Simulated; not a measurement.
# W(100) with 4 layers of random W-Ir, 2x2: scattering by chemical disorder, part 2 of 2

Wanted: resistance against the alloy's length, first W(100) with 4 layers of random W-Ir, 2x2.

unnamed code; plane-wave DFT, PBE, PAW files; ballistic transport by layer matching (Landauer), zero bias; PAW set soft_1.

So far. Step 3 (With 8 alloy layers): Over the solved energies the transmission per spin lies between 2.74 and 2.82, out of 5.11 channels of the lead on average (up to 5.66).

### Step 4. With 12 alloy layers

In 12 layers a share of 0.125 of the sites is given to Ir at random. A fresh draw is used; the growth of the resistance with length is what counts.

System of this step: W(100) with 12 layers of random W-Ir, 2x2. The cell holds 88 atoms: 82 W and 6 Ir. Cell: a = 6.330 Å, b = 6.330 Å, c = 34.813 Å, α = 90.0°, β = 90.0°, γ = 90.0°. It derives from W. Regions: lead, 40 atoms (40 W); scattering region, 48 atoms (42 W and 6 Ir). The structure is stacked along c, and the current runs across the ab planes.

The input, input.yaml:

```yaml
crystal:
  lattice:
    - [6.3296, 0.0, 0.0]
    - [0.0, 6.3296, 0.0]
    - [0.0, 0.0, 34.8128]
  atoms:
    - { symbol: W, position: [0.0, 0.0, 0.0227272727] }
    - { symbol: W, position: [0.0, 0.5, 0.0227272727] }
    - { symbol: W, position: [0.5, 0.0, 0.0227272727] }
    - { symbol: W, position: [0.5, 0.5, 0.0227272727] }
    - { symbol: W, position: [0.25, 0.25, 0.0681818182] }
    - { symbol: W, position: [0.25, 0.75, 0.0681818182] }
    - { symbol: W, position: [0.75, 0.25, 0.0681818182] }
    - { symbol: W, position: [0.75, 0.75, 0.0681818182] }
    - { symbol: W, position: [0.0, 0.0, 0.1136363636] }
    - { symbol: W, position: [0.0, 0.5, 0.1136363636] }
    - { symbol: W, position: [0.5, 0.0, 0.1136363636] }
    - { symbol: W, position: [0.5, 0.5, 0.1136363636] }
    - { symbol: W, position: [0.25, 0.25, 0.1590909091] }
    - { symbol: W, position: [0.25, 0.75, 0.1590909091] }
    - { symbol: W, position: [0.75, 0.25, 0.1590909091] }
    - { symbol: W, position: [0.75, 0.75, 0.1590909091] }
    - { symbol: W, position: [0.0, 0.0, 0.2045454545] }
    - { symbol: W, position: [0.0, 0.5, 0.2045454545] }
    - { symbol: W, position: [0.5, 0.0, 0.2045454545] }
    - { symbol: W, position: [0.5, 0.5, 0.2045454545] }
    - { symbol: W, position: [0.25, 0.25, 0.25] }
    - { symbol: W, position: [0.25, 0.75, 0.25] }
    - { symbol: W, position: [0.75, 0.25, 0.25] }
    - { symbol: W, position: [0.75, 0.75, 0.25] }
    - { symbol: W, position: [0.0, 0.0, 0.2954545455] }
    - { symbol: W, position: [0.0, 0.5, 0.2954545455] }
    - { symbol: W, position: [0.5, 0.0, 0.2954545455] }
    - { symbol: W, position: [0.5, 0.5, 0.2954545455] }
    - { symbol: W, position: [0.25, 0.25, 0.3409090909] }
    - { symbol: W, position: [0.25, 0.75, 0.3409090909] }
    - { symbol: W, position: [0.75, 0.25, 0.3409090909] }
    - { symbol: W, position: [0.75, 0.75, 0.3409090909] }
    - { symbol: W, position: [0.0, 0.0, 0.3863636364] }
    - { symbol: Ir, position: [0.0, 0.5, 0.3863636364] }
    - { symbol: W, position: [0.5, 0.0, 0.3863636364] }
    - { symbol: W, position: [0.5, 0.5, 0.3863636364] }
    - { symbol: W, position: [0.25, 0.25, 0.4318181818] }
    - { symbol: W, position: [0.25, 0.75, 0.4318181818] }
    - { symbol: W, position: [0.75, 0.25, 0.4318181818] }
    - { symbol: Ir, position: [0.75, 0.75, 0.4318181818] }
    - { symbol: W, position: [0.0, 0.0, 0.4772727273] }
    - { symbol: W, position: [0.0, 0.5, 0.4772727273] }
    - { symbol: Ir, position: [0.5, 0.0, 0.4772727273] }
    - { symbol: W, position: [0.5, 0.5, 0.4772727273] }
    - { symbol: W, position: [0.25, 0.25, 0.5227272727] }
    - { symbol: Ir, position: [0.25, 0.75, 0.5227272727] }
    - { symbol: W, position: [0.75, 0.25, 0.5227272727] }
    - { symbol: W, position: [0.75, 0.75, 0.5227272727] }
    - { symbol: W, position: [0.0, 0.0, 0.5681818182] }
    - { symbol: W, position: [0.0, 0.5, 0.5681818182] }
    - { symbol: Ir, position: [0.5, 0.0, 0.5681818182] }
    - { symbol: W, position: [0.5, 0.5, 0.5681818182] }
    - { symbol: W, position: [0.25, 0.25, 0.6136363636] }
    - { symbol: W, position: [0.25, 0.75, 0.6136363636] }
    - { symbol: W, position: [0.75, 0.25, 0.6136363636] }
    - { symbol: W, position: [0.75, 0.75, 0.6136363636] }
    - { symbol: W, position: [0.0, 0.0, 0.6590909091] }
    - { symbol: Ir, position: [0.0, 0.5, 0.6590909091] }
    - { symbol: W, position: [0.5, 0.0, 0.6590909091] }
    - { symbol: W, position: [0.5, 0.5, 0.6590909091] }
    - { symbol: W, position: [0.25, 0.25, 0.7045454545] }
    - { symbol: W, position: [0.25, 0.75, 0.7045454545] }
    - { symbol: W, position: [0.75, 0.25, 0.7045454545] }
    - { symbol: W, position: [0.75, 0.75, 0.7045454545] }
    - { symbol: W, position: [0.0, 0.0, 0.75] }
    - { symbol: W, position: [0.0, 0.5, 0.75] }
    - { symbol: W, position: [0.5, 0.0, 0.75] }
    - { symbol: W, position: [0.5, 0.5, 0.75] }
    - { symbol: W, position: [0.25, 0.25, 0.7954545455] }
    - { symbol: W, position: [0.25, 0.75, 0.7954545455] }
    - { symbol: W, position: [0.75, 0.25, 0.7954545455] }
    - { symbol: W, position: [0.75, 0.75, 0.7954545455] }
    - { symbol: W, position: [0.0, 0.0, 0.8409090909] }
    - { symbol: W, position: [0.0, 0.5, 0.8409090909] }
    - { symbol: W, position: [0.5, 0.0, 0.8409090909] }
    - { symbol: W, position: [0.5, 0.5, 0.8409090909] }
    - { symbol: W, position: [0.25, 0.25, 0.8863636364] }
    - { symbol: W, position: [0.25, 0.75, 0.8863636364] }
    - { symbol: W, position: [0.75, 0.25, 0.8863636364] }
    - { symbol: W, position: [0.75, 0.75, 0.8863636364] }
    - { symbol: W, position: [0.0, 0.0, 0.9318181818] }
    - { symbol: W, position: [0.0, 0.5, 0.9318181818] }
    - { symbol: W, position: [0.5, 0.0, 0.9318181818] }
    - { symbol: W, position: [0.5, 0.5, 0.9318181818] }
    - { symbol: W, position: [0.25, 0.25, 0.9772727273] }
    - { symbol: W, position: [0.25, 0.75, 0.9772727273] }
    - { symbol: W, position: [0.75, 0.25, 0.9772727273] }
    - { symbol: W, position: [0.75, 0.75, 0.9772727273] }
kpoints:
  mp_grid: { grid: [4, 4, 1] }
hamiltonian:
  xc: pbe
  pseudopotentials: { kind: paw, paw: { folder: soft_1 } }
scf:
  occupations: { method: fermi_dirac, width: 0.1 }
output:
  transmission: { leads: [[0, 4]], kmesh: [8, 8], e_range: [-0.05, 0.05], de: 0.05 }
  write_potential: true
  write_density: true
  volumetric_format: npy
```

On the command line:

```
> dft run input.yaml --threads 4 --pin off --max-ram 15360MiB --backend cpu --events-out ev --progress --plain --runs-dir out
```

Numbers of over 12 decimals in the logs are rounded to 6 here.

Log:

```text
[...]
Crystal: 88 atoms, lattice volume = 1394.734 Å³
Basis set: ecut = 420 eV, 27305 PW (Γ)
Bands: 750, of which v1, the nominal top of the filled ones, is band 625 counted from 1 (624 counted from 0)
Symmetry: 1 space group operations
[...]
k-points: 10 of 16 (time reversal used)
[...]
SCF iter   1: F=—  HF=-923282.274827 eV  |F-HF|=—  |Δ(HF+E_count)|=         —  Δρ=6.50e-2  dr2=7.29e1  ethr=3.10e-3  ⟨swp⟩=4.5  Hψ=23081  notcnv=0
[...]
SCF iter   9: F=-923263.721997 eV  HF=-923263.721998 eV  |F-HF|=6.82e-8  |Δ(HF+E_count)|=   6.22e-8  Δρ=5.67e-7  dr2=7.05e-8  ethr=8.00e-12  ⟨swp⟩=6.3  Hψ=18590  notcnv=0
SCF 1 converged in 9 iterations: F = -923263.721997 eV  dr2 = 7.05e-8
[...]
transmission: 190 of 1870 steps passed
transmission: 374 of 1870 steps passed
[...]
transmission: 1870 of 1870 steps passed
SCF converged after 9 iterations
Free energy (F): -923263.721997 eV
[...]
Internal energy: -923261.925264 eV  (E = F + TS)
E sigma→0 (E₀):  -923262.823631 eV
Entropy (-TS):   -1.796734 eV (-20.417 meV/atom)
Fermi energy:    22.472588 eV
[...]
--- Band table (eV; the first three rows and the last of 10) ---
  k-point 0: bands = [... 621 lower, 22.4279, 22.4719, 22.5073, 22.5260, 22.5667, 22.6004, 22.6260, 22.6402, ... 121 higher]
  k-point 1: bands = [... 621 lower, 22.3010, 22.3372, 22.3546, 22.3669, 22.3811, 22.4384, 22.4588, 22.4747, ... 121 higher]
  k-point 2: bands = [... 621 lower, 22.4175, 22.4245, 22.4651, 22.4800, 22.5023, 22.5591, 22.5867, 22.6389, ... 121 higher]
  k-point 9: bands = [... 621 lower, 22.3820, 22.5526, 22.5641, 22.6104, 22.6885, 22.7304, 22.8505, 22.8888, ... 121 higher]
--- Transmission ---
  basis      : 349 plane waves across, 55 finite elements along
  points     : 34, standing for a mesh of 8 x 8
[...]
channels       : 5.281250e0 a spin
[...]
slowest decay  : 0.0366 /Å at (0.5000, 0.5000)
  junction   : crystal 0 to crystal 0, 0.88 to 34.11 Å
    transmission   : 2.703298e0 a spin
[...]
```

Wall time 21 min (4 threads of Arm Neoverse V2, shared host); peak memory 8.6 GiB; 82 min of CPU time.

Numbers from this step:

```
free energy                                    : -923263.7220 eV
energy at zero smearing                        : -923262.8236 eV
Fermi energy                                   : 22.47 eV
transmission per spin nearest the Fermi level  : 2.703
open channels per spin nearest the Fermi level : 5.281
step of the lead's potential                   : 2.3 meV
```

Per spin. Table of transmission, zone mean by energy, zero at the Fermi level:

| energy (eV) | transmission, zone mean |
| --- | --- |
| -0.0500 | 2.60 |
| 0.0000 | 2.70 |
| 0.0500 | 2.76 |

Over the solved energies the transmission per spin lies between 2.60 and 2.76, out of 5.32 channels of the lead on average (up to 5.78).

### Step 5. Resistance against length

This step: plane-wave DFT, PBE, PAW files; ballistic transport by layer matching (Landauer), zero bias; residual resistivity from the slope of the area resistance, atoms on the host's lattice; PAW set soft_1.

Numbers from this step:

```yaml
resistivity: 36.48 µΩ cm
intercept: 0.3033 fΩ m²
scatter_about_the_fit: 0.06085 fΩ m²
```

Resistance, by row:

| run | length (Å) | T | channels N | RA (fΩ m²) |
| --- | --- | --- | --- | --- |
| n4 | 6.33 | 3.572 | 5.406 | 0.4911 |
| n8 | 12.66 | 2.777 | 5.115 | 0.8511 |
| n12 | 18.99 | 2.687 | 5.323 | 0.9529 |

Table of area resistance by length of the alloy:

| length of the alloy (Å) | area resistance (fΩ m²) |
| --- | --- |
| 6.33 | 0.491 |
| 12.66 | 0.851 |
| 18.99 | 0.953 |

The area resistance goes from 0.49 to 0.95 fΩ m² between 6.3 and 19.0 Å, a slope of 36 µΩ cm.

By hand from the end points: (0.9529 − 0.4911) fΩ m² / (18.99 − 6.33) Å = 36 µΩ cm, since 1 fΩ m² per Å is 1000 µΩ cm.

### Step 6. What came out

```
resistivity from the slope  : 36.5 µΩ cm
area resistance over 6.33 Å : 0.491 fΩ m²
area resistance over 12.7 Å : 0.851 fΩ m²
area resistance over 19.0 Å : 0.953 fΩ m²
```

The slope gives 36 µΩ cm. The points scatter by 0.061 fΩ m² about the line, with one random draw a length in a 2x2 cell, so the slope is a rough value. The lead's own channel count moves between the runs (5.41, 5.11 and 5.32), which shifts RA and the slope too. Read with a model of isotropic scattering on a spherical Fermi surface and the lead's 1.0×10¹⁵ S/m², this slope means a mean free path near 21 Å; over these lengths the model's slope is 1.04 times its bulk resistivity, which would be 35 µΩ cm. The draw over the shortest length came out nearly ordered, with 32 symmetry operations, so that point is a poor sample of a random alloy. The atoms sit on the host's lattice, so scattering by size misfit is left out. Spin-orbit coupling is left out, which matters for Ir and W.

[Logs are printed without paths, hosts, clocks, repeated set-up lines and the standing remarks that a program may print on its own settings, such as how far it seeks lower states.]

[Hosts, paths, dates, database ids (printed as entryN), source tags and the programs' standing remarks are cut or masked in the printed files.]
